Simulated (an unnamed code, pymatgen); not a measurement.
**NaSc2Sb2: diffraction from a script**

Wanted: positions, intensities and indices of the lines of NaSc2Sb2. A made-up structure: cell and coordinates come from a PBE relaxation of a made-up starting structure.

Library: pymatgen 2026.9.24; kinematic powder X-ray diffraction, neutral independent atoms without anomalous dispersion, Lorentz-polarisation factor of an unpolarised beam without monochromator. For the neutron runs: kinematic powder neutron diffraction, constant wavelength, bound coherent scattering lengths of natural elements, Lorentz factor 1/(sin² θ cos θ), nuclear scattering alone.

## Run 1: X-rays of λ = 0.4959 Å

Contents of POSCAR:

```
sample
1.0
    4.8163604600     0.0000000000     0.0000000000
    0.0000000000     4.8163604600     0.0000000000
    0.0000000000     0.0000000000    13.2512934700
Sb Sc Na
4 4 2
Direct
0.50000000 0.50000000 0.13036000
0.00000000 0.00000000 0.36964000
0.00000000 0.00000000 0.63036000
0.50000000 0.50000000 0.86964000
0.50000000 0.00000000 0.25000000
0.00000000 0.50000000 0.25000000
0.00000000 0.50000000 0.75000000
0.50000000 0.00000000 0.75000000
0.00000000 0.00000000 0.00000000
0.50000000 0.50000000 0.50000000
```

Contents of run.py:

```python
from pymatgen.analysis.diffraction.xrd import XRDCalculator
from pymatgen.core import Structure

s = Structure.from_file("POSCAR")
print(s.composition.formula, "|", len(s), "sites | density %.3f g/cm^3" % s.density)
calc = XRDCalculator(wavelength=0.4959)
pat = calc.get_pattern(s, two_theta_range=(2, 25))
rows = sorted(zip(pat.y, pat.x, pat.d_hkls, pat.hkls), key=lambda r: -r[0])[:25]
print("the strongest lines\n     I   2theta       d  hkl")
for i, tt, d, hkls in rows:
    print("%6.1f %8.3f %7.4f  " % (i, tt, d) + " ".join("(" + " ".join(map(str, h["hkl"])) + ")x%d" % h["multiplicity"] for h in hkls))
```

```console
$ python run.py
```

```text
Na2 Sc4 Sb4 | 10 sites | density 3.851 g/cm^3
the strongest lines
     I   2theta       d  hkl
 100.0    8.736  3.2554  (1 0 3)x8
  95.8    6.280  4.5266  (1 0 1)x8
  91.8   11.987  2.3747  (1 1 4)x8
  65.1   11.819  2.4082  (2 0 0)x4
  51.0   14.716  1.9360  (2 1 3)x16
  38.0    8.350  3.4057  (1 1 0)x4
  38.0   20.644  1.3838  (3 1 4)x16
  29.3   13.395  2.1260  (2 1 1)x16
  25.3   12.260  2.3219  (1 0 5)x8
  24.3   16.745  1.7028  (2 2 0)x4
  23.1   20.936  1.3647  (2 0 8)x8
  21.5    4.289  6.6256  (0 0 2)x2
  20.0   17.061  1.6715  (2 1 5)x16
  18.3    9.391  3.0290  (1 1 2)x8
  15.5   20.085  1.4219  (2 1 7)x16
  14.6   24.107  1.1873  (2 2 8)x8
  14.5   16.181  1.7618  (1 0 7)x8
  14.5   22.363  1.2786  (3 2 3)x16
  12.6   15.379  1.8530  (1 1 6)x8
  12.2   18.916  1.5089  (3 0 3)x8
  10.6   17.218  1.6564  (0 0 8)x2
   9.7   14.626  1.9479  (2 0 4)x8
   9.3   18.739  1.5231  (3 1 0)x8
   8.8    8.585  3.3128  (0 0 4)x2
   8.0   23.767  1.2041  (4 0 0)x4
```

Run time: 1.8 s on 4 threads of Intel(R) Xeon(R) Platinum 8488C (Sapphire Rapids) (shared host), peak memory 0.16 GiB.

25 lines are printed; the strongest is 103 at 8.74° (d = 3.255 Å).

## Run 2: neutrons of λ = 1.5402 Å

sample.cif:

```cif
data_sample
_cell_length_a 4.81636
_cell_length_b 4.81636
_cell_length_c 13.25129
_cell_angle_alpha 90.0000
_cell_angle_beta 90.0000
_cell_angle_gamma 90.0000
_space_group_name_H-M_alt 'I4/mmm'
_space_group_IT_number 139
loop_
_space_group_symop_operation_xyz
  'x,y,z'
  '-x,-y,-z'
  '-y,x,z'
  'y,-x,-z'
  '-x,-y,z'
  'x,y,-z'
  'y,-x,z'
  '-y,x,-z'
  'x,-y,-z'
  '-x,y,z'
  '-y,-x,-z'
  'y,x,z'
  '-x,y,-z'
  'x,-y,z'
  'y,x,-z'
  '-y,-x,z'
  'x+1/2,y+1/2,z+1/2'
  '-x+1/2,-y+1/2,-z+1/2'
  '-y+1/2,x+1/2,z+1/2'
  'y+1/2,-x+1/2,-z+1/2'
  '-x+1/2,-y+1/2,z+1/2'
  'x+1/2,y+1/2,-z+1/2'
  'y+1/2,-x+1/2,z+1/2'
  '-y+1/2,x+1/2,-z+1/2'
  'x+1/2,-y+1/2,-z+1/2'
  '-x+1/2,y+1/2,z+1/2'
  '-y+1/2,-x+1/2,-z+1/2'
  'y+1/2,x+1/2,z+1/2'
  '-x+1/2,y+1/2,-z+1/2'
  'x+1/2,-y+1/2,z+1/2'
  'y+1/2,x+1/2,-z+1/2'
  '-y+1/2,-x+1/2,z+1/2'
loop_
_atom_site_label
_atom_site_type_symbol
_atom_site_fract_x
_atom_site_fract_y
_atom_site_fract_z
_atom_site_occupancy
  Sb1 Sb 0.500000 0.500000 0.13036 1
  Sc1 Sc 0.500000 0.000000 0.250000 1
  Na1 Na 0.000000 0.000000 0.000000 1
```

File run.py:

```python
from pymatgen.analysis.diffraction.neutron import NDCalculator
from pymatgen.core import Structure

s = Structure.from_file("sample.cif")
print(s.composition.formula, "|", len(s), "sites | density %.3f g/cm^3" % s.density)
calc = NDCalculator(wavelength=1.5402)
pat = calc.get_pattern(s, two_theta_range=(5, 70))
rows = sorted(zip(pat.y, pat.x, pat.d_hkls, pat.hkls), key=lambda r: -r[0])[:25]
print("the strongest lines\n     I   2theta       d  hkl")
for i, tt, d, hkls in rows:
    print("%6.1f %8.3f %7.4f  " % (i, tt, d) + " ".join("(" + " ".join(map(str, h["hkl"])) + ")x%d" % h["multiplicity"] for h in hkls))
```

```console
$ python run.py
```

```text
Na2 Sc4 Sb4 | 10 sites | density 3.851 g/cm^3
the strongest lines
     I   2theta       d  hkl
 100.0   29.458  3.0290  (1 1 2)x8
  85.3   37.846  2.3747  (1 1 4)x8
  72.7   13.349  6.6256  (0 0 2)x2
  66.2   37.300  2.4082  (2 0 0)x4
  65.9   67.628  1.3838  (3 1 4)x16
  54.3   62.505  1.4844  (3 1 2)x16
  48.9   49.113  1.8530  (1 1 6)x8
  47.8   68.705  1.3647  (2 0 8)x8
  35.9   39.785  2.2633  (2 0 2)x8
  35.2   53.776  1.7028  (2 2 0)x4
  22.9   27.368  3.2554  (1 0 3)x8
  20.2   55.672  1.6492  (2 2 2)x8
  17.2   46.878  1.9360  (2 1 3)x16
  17.0   46.575  1.9479  (2 0 4)x8
  16.4   55.410  1.6564  (0 0 8)x2
  14.7   56.475  1.6277  (2 0 6)x8
  11.6   26.884  3.3128  (0 0 4)x2
  11.0   61.127  1.5145  (2 2 4)x8
  10.8   69.648  1.3485  (2 2 6)x8
   8.9   54.867  1.6715  (2 1 5)x16
   8.1   38.739  2.3219  (1 0 5)x8
   8.0   26.138  3.4057  (1 1 0)x4
   6.4   40.814  2.2085  (0 0 6)x2
   5.6   61.378  1.5089  (3 0 3)x8
   4.6   19.590  4.5266  (1 0 1)x8
```

Run time: 1.2 s on 4 threads of Intel(R) Xeon(R) Platinum 8488C (Sapphire Rapids), with other jobs on the host, peak memory 0.16 GiB.

25 lines are printed; the strongest is 112 at 29.46° (d = 3.029 Å).

## Run 3: X-rays of λ = 0.4959 Å

run.py:

```python
from pymatgen.analysis.diffraction.xrd import XRDCalculator
from pymatgen.core import Lattice, Structure

s = Structure.from_spacegroup(
    "I4/mmm", Lattice.tetragonal(4.81636, 13.25129),
    ["Sb", "Sc", "Na"],
    [[0.5, 0.5, 0.13036],
     [0.5, 0, 0.25],
     [0, 0, 0]], tol=1e-3)
print(s.composition.formula, "|", len(s), "sites | density %.3f g/cm^3" % s.density)
calc = XRDCalculator(wavelength=0.4959, debye_waller_factors={"Sb": 0.54, "Sc": 0.69, "Na": 0.9})
pat = calc.get_pattern(s, two_theta_range=(0, 20))
rows = sorted(zip(pat.y, pat.x, pat.d_hkls, pat.hkls), key=lambda r: -r[0])[:25]
print("the strongest lines\n     I   2theta       d  hkl")
for i, tt, d, hkls in rows:
    print("%6.1f %8.3f %7.4f  " % (i, tt, d) + " ".join("(" + " ".join(map(str, h["hkl"])) + ")x%d" % h["multiplicity"] for h in hkls))
```

```console
$ python run.py
```

```text
Na2 Sc4 Sb4 | 10 sites | density 3.851 g/cm^3
the strongest lines
     I   2theta       d  hkl
 100.0    8.736  3.2554  (1 0 3)x8
  97.3    6.280  4.5266  (1 0 1)x8
  89.9   11.987  2.3747  (1 1 4)x8
  63.5   11.819  2.4082  (2 0 0)x4
  48.5   14.716  1.9360  (2 1 3)x16
  38.2    8.350  3.4057  (1 1 0)x4
  28.6   13.395  2.1260  (2 1 1)x16
  24.6   12.260  2.3219  (1 0 5)x8
  22.5   16.745  1.7028  (2 2 0)x4
  21.9    4.289  6.6256  (0 0 2)x2
  18.5   17.061  1.6715  (2 1 5)x16
  18.1    9.391  3.0290  (1 1 2)x8
  13.8   16.181  1.7618  (1 0 7)x8
  11.8   15.379  1.8530  (1 1 6)x8
  11.1   18.916  1.5089  (3 0 3)x8
   9.8   17.218  1.6564  (0 0 8)x2
   9.4   14.626  1.9479  (2 0 4)x8
   8.9    8.585  3.3128  (0 0 4)x2
   8.6   18.739  1.5231  (3 1 0)x8
   7.2   19.164  1.4896  (1 1 8)x8
   6.1   17.900  1.5938  (3 0 1)x8
   5.5   12.579  2.2633  (2 0 2)x8
   4.6   18.846  1.5145  (2 2 4)x8
   3.7   19.232  1.4844  (3 1 2)x16
   2.0   17.293  1.6492  (2 2 2)x8
```

Run time: 1.2 s on 4 threads of Intel(R) Xeon(R) Platinum 8488C (Sapphire Rapids) (shared host), peak memory 0.17 GiB.

25 lines are printed; the strongest is 103 at 8.74° (d = 3.255 Å).

**Reading.** The cell of run 1 is tetragonal, I4/mmm. All indices obey h+k+l=2n, so the lattice is body-centred (I). The space group sets no further condition on zones or rows. Absences alone leave I4, I-4, I4/m, I422, I4mm, I-4m2, I-42m and I4/mmm; intensities must choose among them.

[Logs are printed without paths, hosts, clocks, repeated set-up lines and the standing remarks that a program may print on its own settings, such as how far it seeks lower states.]

[A formula made up here can match a known compound.]
